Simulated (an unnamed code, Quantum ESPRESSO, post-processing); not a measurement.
Entries from a set of simulations; values are calculated unless marked as measured.

```json
{"subject": "3 layers of hexagonal BN between Cu(111) leads, 3.2 Å off each face: ballistic transmission", "lattice_ang": [[2.5739, 0.0, 0.0], [1.2869, 2.229, 0.0], [0.0, 0.0, 38.2787]], "atoms": [["Cu", 0.0, 0.0, 0.0], ["Cu", 0.3333, 0.3333, 0.0549], ["Cu", 0.6667, 0.6667, 0.1098], ["Cu", 0.0, 0.0, 0.1647], ["Cu", 0.3333, 0.3333, 0.2196], ["Cu", 0.6667, 0.6667, 0.2745], ["B", 0.6667, 0.6667, 0.3581], ["N", 0.0, 0.0, 0.3581], ["B", 0.0, 0.0, 0.4451], ["N", 0.6667, 0.6667, 0.4451], ["B", 0.6667, 0.6667, 0.5321], ["N", 0.0, 0.0, 0.5321], ["Cu", 0.6667, 0.6667, 0.6157], ["Cu", 0.0, 0.0, 0.6706], ["Cu", 0.3333, 0.3333, 0.7255], ["Cu", 0.6667, 0.6667, 0.7804], ["Cu", 0.0, 0.0, 0.8353], ["Cu", 0.3333, 0.3333, 0.8902], ["Cu", 0.6667, 0.6667, 0.9451]], "method": "plane-wave DFT, LDA, GBRV ultrasoft pseudopotentials (and 3 further levels or steps)", "program": "Quantum ESPRESSO 7.5, the unnamed code and post-processing", "settings_of_one_run": "cutoff 40 Ry, smearing, Marzari-Vanderbilt smearing, smearing width 0.01 Ry, SCF threshold 1.00e-7 Ry, gbrv-lda-1.5 potentials, 11×11×1 k-mesh, mpi ranks 4, pools 4, omp threads 1, 3 layers", "notes": "This run has no spin polarisation although its electron count is odd. Points with over 2.5 times the mean carry 73 % of T, so the mean leans on few points, and the mesh was not tested. The geometry is as built, not relaxed, and the leads are short. A semilocal barrier gap is too small, so real barriers mostly pass less.", "results": {"conductance_from_t_at_the_fermi_level_a_cell": "1.3e-4 G₀", "conductance_per_area": "0.180 S/μm²", "lead_channels_per_spin": "0.89", "the_same_conductance_by_dft": "1.2e-4 G₀"}}
```

Wall times in the study that this comes from, which may hold more runs than are used here (LDA, Cu13B3N3, 19 atoms), on shared hosts:

| program | run | k-mesh | cutoff | hardware | wall time |
| --- | --- | --- | --- | --- | --- |
| unnamed code | SCF and transmission | 11×11×1 | 420 eV | 4 threads of Arm Neoverse V2 | 25 s |

Each time is that of one step. Some steps read the files of earlier runs, which need not all be listed here.

[Logs are printed without paths, hosts, clocks, repeated set-up lines and the standing remarks that a program may print on its own settings, such as how far it seeks lower states.]

[Hosts, paths, dates, database ids (printed as entryN), source tags and the programs' standing remarks are cut or masked in the printed files.]

[Maps of the electrostatic potential energy from the unnamed code leave out the sawtooth potential of an applied field or a dipole correction, so their vacuum need not be flat; planar profiles and work functions include it.]
